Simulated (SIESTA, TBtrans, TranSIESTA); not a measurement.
# Transport through Mo chain with one Fe atom in line, part 2 of 4

Wanted: T(E) and the current-voltage curve of Mo chain with one Fe atom in line. The current runs along the third cell vector; the first and last atoms are layers of the leads.

SIESTA 5.4.2, TranSIESTA 5.4.2 and TBtrans 5.4.2; PBE, numerical atomic orbitals (SZP), PseudoDojo norm-conserving files converted to PSML; Green functions with half-infinite leads (the session's first sound run).

So far. Step 2 (One principal layer of the lead): SIESTA lists orbital radii in bohr. The longest on the lead's atoms, 7.78 bohr, is 4.12 Å, so two such orbitals overlap up to 8.23 Å; the nearest atoms of layers two apart are 11.25 Å apart. The projectors of the pseudopotentials let the Hamiltonian reach a little farther than the overlap. Step 3 (Self-consistent junction, 0 V): The open region is not held to a fixed charge; it ends 0.0091 electron under neutrality, which is small.

## 4. T(E) at 0 V

This step: PBE, numerical atomic orbitals (SZP), PseudoDojo norm-conserving files converted to PSML; open system by non-equilibrium Green functions (TBtrans 5.4.2).

T(E) comes from the Green function of the saved Hamiltonian with both leads attached, energy by energy.

The input, TBT.fdf:

```
TS.Voltage 0 eV
%block TBT.k
  1 0 0 0.0
  0 1 0 0.0
  0 0 1 0.0
%endblock TBT.k
%block TBT.Contour.line
  from -2.0125 eV to 2.0125 eV
  delta 0.025 eV
  method mid-rule
%endblock TBT.Contour.line
TBT.T.Bulk true
TBT.DOS.Gf true
TBT.T.Eig 3
TBT.Elecs.Eta 0.0001 eV
TBT.DOS.A true
TBT.Current.Orb true
%include DEV.fdf
```

On the command line:

```bash
> OMP_NUM_THREADS=1 mpirun -n 4 tbtrans TBT.fdf > main.tbt0.out
```

Log:

```text
[set-up: chosen lines alone; mixer, timer, moment and ruler lines and repeats of a warning are left out throughout]
                           *  WELCOME TO TBtrans  *
reinit: Reading from file TBT.fdf
reinit: System Label: DEV
tbt: Number of transport k-points = 1
tbt: Electronic temperature (reference)             =  300.0000 K
tbt: No applied bias
tbt:           >> Electrodes <<
tbt: >> Left
tbt:   Chemical shift                               =    0.000000 eV
tbt:   Electronic temperature                       =  300.000000 K
tbt:   Electrode self-energy imaginary Eta          =  0.1000E-03 eV
tbt: >> Right
tbt:   Chemical shift                               =    0.000000 eV
tbt:   Electronic temperature                       =  300.000000 K
tbt:   Electrode self-energy imaginary Eta          =  0.1000E-03 eV
ts:              >> TBtrans contour <<
 Left principal cell is perfect!
 Right principal cell is perfect!
Region (5): [A]-device
  [ 5 -- 9 ]
  [ 1 -- 4 ]
  [ 5 -- 8 ]
  [ 10 -- 13 ]
  [ 6 -- 9 ]
Region (2): [TRI] device region
tbt: [memory] sum of electrode and sparse: 610.801 kB
tbt: Estimated file size of DEV.TBT_UP.nc: 2.284 MB
[...]
Currents (ensure entire Fermi function window):
Left -> Right, V [V] / I [A]:  0.00000     V /  0.00000     A
Left -> Right, V [V] / P [W]:  0.00000     V /  0.00000     W
[...]
tbt: Estimated file size of DEV.TBT_DN.nc: 2.284 MB
[...]
Currents (ensure entire Fermi function window):
Left -> Right, V [V] / I [A]:  0.00000     V /  0.00000     A
Left -> Right, V [V] / P [W]:  0.00000     V /  0.00000     W
```

Wall time 2 s (4 MPI ranks of Arm Neoverse V2, shared host); peak memory 0.18 GiB.

This step gave:

```
transmission of spin up   : 2.651
transmission of spin down : 4.598
open channels, spin up    : 5.997
open channels, spin down  : 5.997
conductance               : 3.627 G₀
thermopower               : -2.523 μV/K
```

Each spin. Table of transmission by energy, zero at the Fermi level:

```tsv
energy (eV)	up	down
-2.000	2.24	2.30
-1.900	2.24	2.38
-1.800	2.23	2.45
-1.700	2.23	2.46
-1.600	2.21	2.28
-1.500	2.23	2.49
-1.400	2.33	3.00
-1.300	2.41	3.20
-1.200	2.48	3.33
-1.100	2.54	3.43
-1.000	2.58	3.51
-0.900	2.61	3.58
-0.800	2.62	3.64
-0.700	2.63	3.71
-0.600	2.64	3.78
-0.500	2.66	3.85
-0.400	2.67	3.94
-0.300	2.67	4.05
-0.200	2.67	4.19
-0.100	2.66	4.37
0.000	2.65	4.60
0.100	2.65	4.87
0.200	2.66	5.17
0.300	2.68	5.45
0.400	2.71	5.69
0.500	2.74	5.84
0.600	2.78	5.91
0.625	2.79	5.91
0.700	2.82	5.88
0.800	2.87	5.75
0.900	2.92	5.55
1.000	2.98	5.27
1.100	3.04	4.95
1.200	3.09	4.57
1.300	3.12	4.13
1.400	3.14	3.81
1.500	3.12	3.78
1.600	3.06	3.75
1.700	2.93	3.69
1.800	2.73	3.60
1.900	2.43	3.42
2.000	2.04	3.06
```

Mulliken DOS an atom, spin up over height of the atomic layer and energy from the Fermi level.

Ten even steps from '_' (0.28 states/eV) to '@' (2.51 states/eV), each cell a mean:
```
::::__::::
..::__::..
....__....
--::__::--
@@--__--@@
##==__==##
++==__==++
--==__==--
..==__==..
__++__++__
__**__**__
..%%__%%..
==@@__@@==
%%%%__%%%%
**==__==**
....__....
....__....
....__....
....__....
__________
__________
__________
```
Columns: height of the atomic layer (Å) from 10.1 to 19.1; rows upwards: energy from the Fermi level (eV) from -2 to 2.

Mulliken DOS an atom, spin down over height of the atomic layer and energy from the Fermi level.

Values in states/eV, 22 rows by 5 columns, each cell a mean:
```
0.77 0.96 0.74 0.96 0.77
0.59 0.79 0.70 0.79 0.59
0.50 0.67 0.66 0.67 0.50
1.10 0.91 0.82 0.92 1.10
2.28 1.85 1.60 1.85 2.28
1.38 1.73 1.98 1.73 1.38
0.95 1.41 2.22 1.41 0.95
1.00 1.17 2.31 1.17 1.00
1.03 1.16 2.23 1.16 1.03
0.82 1.36 1.97 1.36 0.82
0.62 1.60 1.59 1.60 0.62
0.84 1.71 1.24 1.71 0.84
1.44 1.65 0.99 1.65 1.44
2.11 1.48 0.84 1.48 2.12
2.32 1.21 0.75 1.21 2.32
0.68 0.67 0.68 0.67 0.68
0.49 0.67 0.68 0.67 0.49
0.53 0.73 0.69 0.73 0.53
0.61 0.82 0.70 0.82 0.61
0.58 0.95 0.71 0.95 0.58
0.29 0.60 0.52 0.60 0.29
0.26 0.57 0.49 0.57 0.26
```
Columns: height of the atomic layer (Å) from 10.1 to 19.1; rows upwards: energy from the Fermi level (eV) from -2 to 2.

Each spin. Open channels of the lead, up = down against energy, zero at the Fermi level:

```tsv
energy (eV)	open channels of the lead, up = down
-2.000	3.00
-1.900	3.00
-1.800	3.00
-1.700	3.00
-1.600	3.00
-1.500	4.00
-1.400	4.00
-1.300	4.00
-1.200	4.00
-1.100	4.00
-1.000	4.00
-0.900	4.00
-0.800	4.00
-0.700	5.99
-0.600	6.00
-0.500	6.00
-0.400	6.00
-0.300	6.00
-0.200	6.00
-0.100	6.00
0.000	6.00
0.100	6.00
0.200	6.00
0.300	6.00
0.400	6.00
0.500	6.00
0.600	6.00
0.700	6.00
0.800	6.00
0.900	6.00
1.000	6.00
1.100	6.00
1.200	6.00
1.300	5.99
1.400	4.00
1.500	4.00
1.600	4.00
1.700	4.00
1.800	4.00
1.900	4.00
2.000	4.00
```

The density of states has structure finer than the step of the table below, so its rows give means over 0.2 eV, whole bins alone (the curve runs from -2 to 2 eV). Peaks (eV: height): up -0.42: 8.90, 1.25: 8.02; down -1.52: 4.63, -0.55: 8.29, 1.23: 10.2.

Each spin; device region. The density of states by energy, zero at the Fermi level; means over each step; values in states/eV:

```tsv
energy (eV)	up	down
-1.8	1.98	2.22
-1.6	1.92	3.37
-1.4	2.55	3.63
-1.2	2.87	3.22
-1.0	2.88	2.98
-0.8	3.40	3.97
-0.6	7.28	8.09
-0.4	8.69	7.79
-0.2	6.95	6.78
0.0	5.04	6.10
0.2	4.25	6.17
0.4	4.25	6.55
0.6	4.72	6.66
0.8	5.53	6.86
1.0	6.65	8.11
1.2	7.77	9.86
1.4	3.92	4.23
1.6	3.12	3.08
1.8	3.42	3.65
```

The eigenchannel transmission by energy, zero at the Fermi level:

```tsv
energy (eV)	channel 1 up	channel 2 up	channel 3 up	channel 1 down	channel 2 down	channel 3 down
-2.0000	0.939	0.652	0.652	0.999	0.649	0.649
-1.7500	0.902	0.664	0.664	0.955	0.756	0.756
-1.5000	0.875	0.667	0.667	0.834	0.834	0.489
-1.2500	0.930	0.664	0.664	0.886	0.886	0.880
-1.0000	0.971	0.660	0.660	0.922	0.920	0.920
-0.7500	0.993	0.658	0.658	0.941	0.941	0.939
-0.5000	0.999	0.660	0.660	0.955	0.955	0.953
-0.2500	1.000	0.670	0.670	0.967	0.965	0.965
0.0000	0.999	0.690	0.690	0.976	0.973	0.973
0.2500	0.998	0.723	0.723	0.980	0.980	0.980
0.5000	0.998	0.771	0.771	0.986	0.986	0.976
0.7500	0.997	0.834	0.834	0.990	0.990	0.965
1.0000	0.996	0.910	0.910	0.993	0.993	0.951
1.2500	0.994	0.979	0.979	0.993	0.993	0.942
1.5000	0.994	0.994	0.992	0.986	0.986	0.934
1.7500	0.988	0.859	0.859	0.945	0.945	0.926
2.0000	0.982	0.470	0.470	0.918	0.784	0.679
```

The conductance is 3.63 G0. The largest eigenchannels at the Fermi level pass 1.00, 0.98, 0.97, 0.97, 0.69 and 0.69; of T(E_F) = 7.25, 1.9 runs in channels that were not listed. By hand: With G0 = 2e²/h = 77.48 µS, G = 3.63 × 77.48 µS = 281 µS, a resistance of 3.56 kΩ. Mott's formula S = −(π²k²T/3e) d ln T/dE has the factor 7.33 µV/K × eV at 300 K; T(−0.05 eV) = 7.130 and T(+0.05 eV) = 7.381 give a slope of 0.346 per eV and S ≈ -2.54 µV/K, against -2.52 from the full integral.

[end of part 2 of 4]

[Logs are printed without paths, hosts, clocks, repeated set-up lines and the standing remarks that a program may print on its own settings, such as how far it seeks lower states.]

[Hosts, paths, dates, database ids (printed as entryN), source tags and the programs' standing remarks are cut or masked in the printed files.]

[The hand estimate by Mott's formula is printed only where it lies within 25 % of the full integral.]
